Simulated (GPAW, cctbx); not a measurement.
# How far are the atoms of MgAu from free atoms?

Question: by how much does bonding change the X-ray structure factors of MgAu, how firmly does DFT give the change, and what does a routine refinement make of it?

The structure was built from the caesium chloride structure type, with a starting volume within about 10 % of a database entry's, and then relaxed; it need not be the stable form. All numbers below are calculated.

### 1. Find the equilibrium geometry

The density hangs on the geometry, so cell and atoms are relaxed first, with the symmetry held. The cutoff is set higher than for the density because stress converges slowly with plane waves.

Settings: GPAW 26.7.0, PBE, 570 eV, 6×6×6 k-points, Fermi–Dirac width 0.1 eV, BFGS to 0.03 eV/Å.

```text
cell
1.0
     3.334610470    0.000000000    0.000000000
     0.000000000    3.334610470    0.000000000
     0.000000000    0.000000000    3.334610470
Mg Au
1 1
Direct
0.000000000 0.000000000 0.000000000
0.500000000 0.500000000 0.500000000
```

```console
$ OMP_NUM_THREADS=1 mpirun -n 4 gpaw python run.py > gpaw.log
```

```text
BFGS:    0       -5.997863        0.194306
BFGS:    1       -5.999257        0.158207
BFGS:    2       -6.001792        0.007000
cell  3.3098 3.3098 3.3098  90.00 90.00 90.00
volume 36.258 A^3, largest force 0.000 eV/A, largest stress 0.06 GPa
```

After 2 steps the volume has changed by -2.2 % and the energy by -0.004 eV; the largest stress left is 0.06 GPa. It took 8.6 s on 4 cores of Arm Neoverse V1 (shared host), peak memory 0.68 GiB.

Relaxed structure: Pm-3m (no. 221), a = 3.3098 Å, b = 3.3098 Å, c = 3.3098 Å, α = 90.00°, β = 90.00°, γ = 90.00°.

| atom | mult. | x | y | z |
| --- | --- | --- | --- | --- |
| Au1 | 1 | 1/2 | 1/2 | 1/2 |
| Mg1 | 1 | 0 | 0 | 0 |

### 2. Density and charge transfer

X-rays see the whole electron density, so the PAW density is rebuilt with its core regions. Subtracting spherical free atoms from the same code cancels the cores and leaves the deformation density Δρ, the part due to bonding.

Settings: PBE, 450 eV, 7×7×7 k-points, Fermi–Dirac width 0.1 eV; primitive cell of 2 atoms.

```console
$ OMP_NUM_THREADS=1 mpirun -n 4 gpaw python run.py > gpaw.log
```

```text
|iter:   1|       0s |   -6.656949 | +0.08 |       |
|iter:   2|       0s |   -6.486881 | -1.62 | -1.13 |
|iter:   3|       1s |   -6.020071 | -1.51 | -1.18 |
...
|iter:   6|       1s |   -6.010028c| -5.34 | -3.01 |
|iter:   7|       1s |   -6.010032c| -6.28 | -3.57 |
|iter:   8|       2s |   -6.010032c| -7.64c| -4.53c|
```

```text
grid (36, 36, 36)  electrons 91.000  moved by bonding 0.439 e
deformation density beyond 0.5 A of the nuclei: max 0.035, min -0.158 e/A^3
atom        x       y       z   Voronoi charge  moment
Au1    0.5000  0.5000  0.5000     -0.043       0.00
Mg2    0.0000  0.0000  0.0000      0.043       0.00
mean inner potential of superposed free atoms 20.573 V
total magnetic moment 0.000 muB
```

Deformation density in a plane through the shortest contact of the Au atom at the origin, in 0.01 e/Å³ (clipped at ±99); x from -1.6 to 4.5 Å, y from 2.4 down to -2.4 Å:

```text
  .  -8   2   2  -2  -1   .   .  -3  -1   2  -1 -13   .   . -10
 -7  -1   3   2  -1  -3  -3  -4  -3   0   2   2  -4 -11  -8  -2
  1   3   3   3   2   1  -1  -2  -1   0   1   2   3   1   1   2
  3   3   3   2   2   3   2   1   0   0  -1   0   1   2   3   3
  2   3   1  -4  -7  -4   2   2   1  -2  -4  -3  -3  -1   2   3
  1   3  -4  -9   . -14  -3   3   1  -3  -1   .   0  -3   1   3
  1   2  -8   .   .   .  -6   3   1  -3   .   .   .  -3   0   3
  1   3  -4 -14   . -10  -3   3   1  -3  -1   .  -1  -3   0   3
  1   2   1  -4  -7  -3   1   3   2  -1  -3  -3  -4  -2   1   2
  0   1   2   3   2   2   3   3   3   2   1   0  -1   0   0   1
 -1  -1  -1   1   2   3   3   3   1   1   3   2   1   0  -1  -2
 -3  -3  -3  -3   0   2   3  -2  -7 -11  -4   2   2   0  -3  -4
 -3   .   .  -2  -2   2   1  -9   .   . -14  -1   3   0  -3   .
```

Atoms in or within 0.15 Å of the plane: Au (0.0, 0.0), Mg (2.9, 0.0) Å. Dots mark points within about 0.45 Å of a nucleus; large values next to them are atomic features.

Au gains most (-0.04 e) and Mg loses most (+0.04 e), as electronegativity suggests. Along the shortest contact from the Au atom at the map's origin, Au–Mg at 2.87 Å, Δρ is +0.02 e/Å³ at the midpoint and highest, +0.03, 1.28 Å from Au (points within 0.5 Å of a nucleus left out): little piles up between the atoms, as is usual in a metallic crystal, which this run finds. At the midpoints of other shortest contacts it is +0.04 (Au–Au, 3.31 Å) and 0.00 (Mg–Mg, 3.31 Å) e/Å³. Point values carry grid noise of about 0.01 e/Å³. The run needed 8 iterations, 5.5 s.

### 3. Structure factors

The Fourier components of Δρ, added to those of the free atoms, give the static X-ray structure factors; the Mott–Bethe relation turns them into the Fourier components V of the potential that fast electrons feel.

```text
static structure factors of the conventional cell: F in electrons, V (Mott-Bethe) in volts
   h  k  l      d  |F| table  |F| free   |F| DFT   change   |V| free  |V| DFT  change %
   0  1  0  3.3098    61.809    61.736    61.685   -0.050     7.290    7.360      1.0
   0  1  1  2.3404    74.693    74.639    74.387   -0.252    11.329   11.503      1.5
   1  1  1  1.9109    54.386    54.356    54.211   -0.145     5.837    5.903      1.1
   0  2  0  1.6549    66.677    66.582    66.519   -0.063     8.454    8.476      0.3
   0  2  1  1.4802    49.741    49.704    49.668   -0.036     4.790    4.800      0.2
   1  2  1  1.3512    61.090    61.013    61.060    0.047     6.921    6.910     -0.2
   0  2  2  1.1702    56.793    56.761    56.819    0.058     5.927    5.917     -0.2
   1  2  2  1.1033    43.862    43.892    43.922    0.030     3.556    3.551     -0.1
   0  3  0  1.1033    43.862    43.892    43.927    0.035     3.556    3.550     -0.2
   0  3  1  1.0467    53.347    53.346    53.390    0.044     5.214    5.208     -0.1
   1  3  1  0.9979    41.815    41.851    41.887    0.036     3.166    3.162     -0.1
   2  2  2  0.9555    50.504    50.510    50.532    0.022     4.673    4.670     -0.1
   0  3  2  0.9180    40.113    40.132    40.163    0.031     2.862    2.859     -0.1
```

The largest X-ray change is -0.25 e on 011, 0.3 % of |F|. For electrons V goes as (Z − F)/g², so a change of F counts against Z − F, which is small at low angle and wherever the atoms' terms cancel: |V| of 011 moves by +1.5 % (11.33 to 11.50 V) against -0.3 % in |F|. The last three rows change by 0.04 e or less, against 0.25 e at the top: the effect is concentrated at low angle. The tabulated Hartree–Fock atoms differ from the free DFT atoms by up to 0.10 e, so the choice of reference atom matters too.

### 4. Which functional?

The same geometry is run with other functionals, to see whether the bonding signal is larger than the spread between approximations. Free atoms are LDA for LDA and PBE otherwise; meta-GGAs and hybrids keep PBE cores. Any other changed setting is in the row's label.

| run | ΔF 011 (e) | ΔF 111 (e) | ΔF 020 (e) | q(Au) (e) | moved (e) | time |
| --- | --- | --- | --- | --- | --- | --- |
| PBE | -0.252 | -0.145 | -0.063 | -0.043 | 0.439 | 5.5 s |
| LDA | -0.251 | -0.148 | -0.071 | -0.053 | 0.441 | 5.3 s |
| RPBE | -0.247 | -0.144 | -0.054 | -0.049 | 0.437 | 5.5 s |
| r2SCAN | -0.233 | -0.143 | -0.039 | -0.078 | 0.450 | 9.9 s |
| PBE 300 eV | -0.252 | -0.146 | -0.062 | -0.042 | 0.442 | 4.5 s |
| PBE 650 eV | -0.252 | -0.145 | -0.063 | -0.043 | 0.439 | 6 s |
| PBE 3×3×3 | -0.255 | -0.135 | -0.064 | -0.018 | 0.441 | 4.6 s |
| PBE 150 eV (unsound) | -0.268 | -0.154 | -0.088 | -0.055 | 0.461 | 4.2 s |

At the base's settings ΔF(011) spans -0.252 to -0.233 e, a spread of 8 % of the PBE value; over the three listed reflections the spread is at most 51 %, so the sign holds and the size hangs on the functional. The run marked unsound (cutoff far too low) misses ΔF(011) by 0.016 e. Times are from shared hosts.

### 5. Refining ordinary atoms against data with bonding

Routine crystallography fits spherical atoms. To see the bias, intensities are simulated from tabulated atoms plus the DFT change ΔF, so that bonding alone can misfit (1212 reflections of the full sphere, merged to the counts below, to 0.5 Å, 1 % proportional noise plus counting noise, assumed isotropic U as listed, Δρ smeared by the mean U) and refined with cctbx over different ranges.

```
                    range  data      R1  GooF  U Au1 (true 0.0051)  U Mg1 (true 0.0098)  largest shift (Å)  Δρ max, min (e/Å³)
                 all data    50  0.0016  1.13               0.0051               0.0099             0.0000         0.24, -0.18
 low resolution, d > 0.84    14  0.0012  0.86               0.0049               0.0097             0.0000         0.10, -0.05
     high order, d < 0.75    30  0.0013  1.10               0.0051               0.0099             0.0000         0.19, -0.12
occupancies free, d > 0.7    23  0.0014  0.99               0.0051               0.0096             0.0000         0.11, -0.11
```

With all data GooF is 1.13, so at this noise the bonding hardly shows; the top residual peak lies 0.00 Å from Mg and 2.87 Å from Au, on the atom. No U is off by more than 3 s.u. at low resolution. Symmetry fixes every coordinate, so the shifts are zero by construction. With Au1 held at 1 and the scale free, the other occupancies refine to Mg1 1.004(0.006), within three s.u. of full.

### 6. Answer

Bonding moves 0.44 e in the primitive cell of MgAu and changes the structure factors of the conventional cell in the table above by at most 0.25 e (011, 0.3 %). The shortest bond, Au–Mg, has Δρ = +0.02 e/Å³ at its midpoint, with no localised bond charge. At the base's settings ΔF(011) spans -0.252 to -0.233 e, a spread of 8 % of the PBE value; over the three listed reflections the spread is at most 51 %, so the sign holds and the size hangs on the functional. With all data GooF is 1.13, so at this noise the bonding hardly shows. Limits: static density, frozen cores, no spin–orbit coupling.

[Outputs are excerpts: Python notices, other lines and further rows are left out; steps that failed or that the build refused (PBEsol, TPSS) are not shown.]

[Logs are printed without paths, hosts, clocks, repeated set-up lines and the standing remarks that a program may print on its own settings, such as how far it seeks lower states.]
